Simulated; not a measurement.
# Simulated STM of Au(211), part 4 of 4

Wanted: filled- and empty-state images of Au(211).

Plane-wave DFT, PBE, built-in PAW (the session's first sound run).

So far, work function, upper face (eV): step 2 (relaxation, PBE) 5.09; step 3 (band densities for the images, PBE) 5.11; step 4 (another functional: hamiltonian.xc = "r2scan") 5.13; step 5 (another functional: hamiltonian.xc = "lda") 5.53.

## 7. Varying the input

Level of this step: plane-wave DFT, PBE, built-in PAW; Tersoff-Hamann images.

Another changed input: it repeats the earlier run that gave the images with scf.occupations.width from 0.05 to 0.005; its output block differs too.

input.yaml

```yaml
crystal:
  lattice:
    - [2.88499567, 0.0, 0.0]
    - [0.0, 7.06676729, 0.0]
    - [0.0, 0.0, 25.3282651255]
  atoms:
    - { symbol: Au, position: [0.5, 0.0, 0.3355934549] }
    - { symbol: Au, position: [0.0, 0.66666667, 0.3684747639] }
    - { symbol: Au, position: [0.5, 0.33333333, 0.4013560729] }
    - { symbol: Au, position: [0.0, 0.0026189714, 0.4376242694] }
    - { symbol: Au, position: [0.5, 0.6608517259, 0.4721743596] }
    - { symbol: Au, position: [0.0, 0.3226927186, 0.5070685537] }
    - { symbol: Au, position: [0.5, -0.0104160596, 0.5409646968] }
    - { symbol: Au, position: [0.0, 0.6459525042, 0.5732961476] }
    - { symbol: Au, position: [0.5, 0.3180083007, 0.6157770721] }
    - { symbol: Au, position: [0.0, -0.0054386729, 0.646161083] }
    - { symbol: Au, position: [0.5, 0.6639724155, 0.6720011312] }
kpoints:
  mp_grid: { grid: [20, 10, 1] }
hamiltonian:
  xc: pbe
scf:
  occupations: { method: fermi_dirac, width: 0.005 }
  convergence: { dr2_threshold: 1.0e-09 }
  n_extra_bands: 23
efield:
  axis: 3
  dipole_correction: true
  ramp_position: 0.97
  ramp_width: 0.06
output:
  band_densities: [{ e_range: [-0.5, 0] }, { e_range: [0, 0.5] }]
  write_potential: true
  write_density: true
  volumetric_format: npy
```

Command:

```bash
> dft run input.yaml --threads 4 --pin off --max-ram 12288MiB --backend cpu --events-out ev --progress --plain --runs-dir out
```

Numbers of over 12 decimals in the logs are rounded to 6 here.

Log:

```text
[...]
Crystal: 11 atoms, lattice volume = 516.382 Å³
Basis set: ecut = 420 eV, 10067 PW (Γ)
Bands: 128, of which v1, the nominal top of the filled ones, is band 105 counted from 1 (104 counted from 0)
Symmetry: 2 space group operations
[...]
k-points: 66 of 200 (time reversal used)
[...]
SCF iter   1: F=—  HF=-144640.521881 eV  |F-HF|=—  |Δ(HF+E_count)|=         —  Δρ=2.57e-3  dr2=5.49e-1  ethr=1.77e-3  p=-0.000 e·Å  D=-1.62e-5 V/Å  ΔV_dip=0.00 eV  dr2_dipole=4.74e-4  V_vac-E_F(+/−)=4.66/4.66 eV  ⟨swp⟩=7.5  Hψ=35249  notcnv=0  defer=302
[...]
SCF iter  11: F=-144640.499608 eV  HF=-144640.499608 eV  |F-HF|=3.49e-10  |Δ(HF+E_count)|=  5.82e-11  Δρ=1.01e-7  dr2=1.32e-10  ethr=1.00e-12  p=-0.002 e·Å  D=-8.20e-4 V/Å  ΔV_dip=0.02 eV  dr2_dipole=2.60e-11  V_vac-E_F(+/−)=5.10/5.08 eV  ⟨swp⟩=15.5  Hψ=32273  notcnv=0
SCF 1 converged in 11 iterations: F = -144640.499608 eV  dr2 = 1.32e-10
[...]
SCF converged after 11 iterations
Free energy (F): -144640.499608 eV
[...]
Internal energy: -144640.499260 eV  (E = F + TS)
E sigma→0 (E₀):  -144640.499434 eV
Entropy (-TS):   -0.000348 eV (-0.032 meV/atom)
Fermi energy:    4.173119 eV
Dipole field:    D = -0.000824 V/Å  (p = -0.002351 e·Å, saw-weighted, corrected)
Work function:   Φ+ = 5.1021 eV   Φ− = 5.0812 eV
[...]
--- Band table (eV; the first three rows and the last of 66) ---
  k-point 0: bands = [... 101 lower, 2.3363, 2.6488, 2.7467, 2.8025, 2.9676, 3.4113, 4.2922, 4.4002, ... 19 higher]
  k-point 1: bands = [... 101 lower, 2.4378, 2.5353, 2.6382, 2.7340, 2.9263, 3.7259, 3.9407, 4.6638, ... 19 higher]
  k-point 2: bands = [... 101 lower, 2.3217, 2.6106, 2.7001, 2.7852, 3.0040, 3.4689, 4.4308, 4.7828, ... 19 higher]
  k-point 65: bands = [... 101 lower, 4.5907, 4.6293, 4.8296, 4.9458, 5.3608, 5.6364, 6.3767, 6.7972, ... 19 higher]
--- Band densities, each state counted as filled ---
  window                                       electrons  max residual (eV)  cut levels
  e_range: [-0.5, 0]                            1.580000             2.2e-6           0
  e_range: [0, 0.5]                             1.760000             1.2e-4           0
```

The job ended after 3.4 min (4 threads of Arm Neoverse V1, shared host; peak memory 4.5 GiB; 13 min of CPU time).

```
                                    quantity   this run  earlier run  difference
              work function, upper face (eV)      5.102        5.115      -0.013
              work function, lower face (eV)      5.081        5.094      -0.013
               dipole along the normal (e·Å)  -0.002351    -0.002292     -5.9e-5
              decay constant at -0.5 V (Å⁻¹)      1.251        1.249      0.0017
corrugation at -0.5 V, setpoint from 3 Å (Å)     0.8079       0.8096     -0.0017
              decay constant at +0.5 V (Å⁻¹)      1.187        1.195     -0.0080
corrugation at +0.5 V, setpoint from 3 Å (Å)     0.9976       0.9770       0.021
```

What moves beyond 0.01 in its unit (for the dipole 0.5 % and 5e-5 e·Å, for corrugations under 0.1 Å a tenth of their size): corrugation at +0.5 V, setpoint from 3 Å (+0.0206 Å), work function, lower face (-0.0131 eV), work function, upper face (-0.0126 eV) and dipole along the normal (-5.9e-05 e·Å).

The change shows in the results, which are not taken further.

## 8. Outcome

| Property | Result |
| --- | --- |
| work function | 5.11 eV |
| filled states, sample bias -0.1 V, setpoint the mean density at 3 Å | corrugation 0.89 Å, highest over Au |
| filled states, sample bias -0.1 V, setpoint the mean density at 5 Å | corrugation 0.57 Å, highest over Au |
| filled states, sample bias -0.5 V, setpoint the mean density at 3 Å | corrugation 0.81 Å, highest over Au |
| filled states, sample bias -0.5 V, setpoint the mean density at 5 Å | corrugation 0.47 Å, highest over Au |
| filled states, sample bias -1 V, setpoint the mean density at 3 Å | corrugation 0.87 Å, highest over Au |
| filled states, sample bias -1 V, setpoint the mean density at 5 Å | corrugation 0.51 Å, highest over Au |
| empty states, sample bias +0.1 V, setpoint the mean density at 3 Å | corrugation 0.83 Å, highest over Au |
| empty states, sample bias +0.1 V, setpoint the mean density at 5 Å | corrugation 0.60 Å, highest over Au |
| empty states, sample bias +0.5 V, setpoint the mean density at 3 Å | corrugation 0.98 Å, highest over Au |
| empty states, sample bias +0.5 V, setpoint the mean density at 5 Å | corrugation 0.67 Å, highest over Au |
| empty states, sample bias +1 V, setpoint the mean density at 3 Å | corrugation 1.2 Å, highest over Au |
| empty states, sample bias +1 V, setpoint the mean density at 5 Å | corrugation 0.79 Å, highest over Au |

In words: The bright spots lie over Au in the filled states and over Au in the empty states, with corrugations from 0.47 to 1.2 Å. Between 3 and 5 Å the density falls as exp(−2κz) with κ from 1.14 to 1.26 Å⁻¹, so the current drops by a factor of 9.7 to 12 per ångström. On this stepped face the corrugation is mostly the profile of the step. Windows of 0.1 eV or less hold few states of the mesh, so their images are sensitive to sampling. The Tersoff-Hamann model takes an s-wave tip and leaves out forces between tip and sample. The in-plane cell was held at the value typed in, not relaxed. Spin-orbit coupling is left out, which matters for the bands of elements this heavy.

[Logs are printed without paths, hosts, clocks, repeated set-up lines and the standing remarks that a program may print on its own settings, such as how far it seeks lower states.]

[Hosts, paths, dates, database ids (printed as entryN), source tags and the programs' standing remarks are cut or masked in the printed files.]
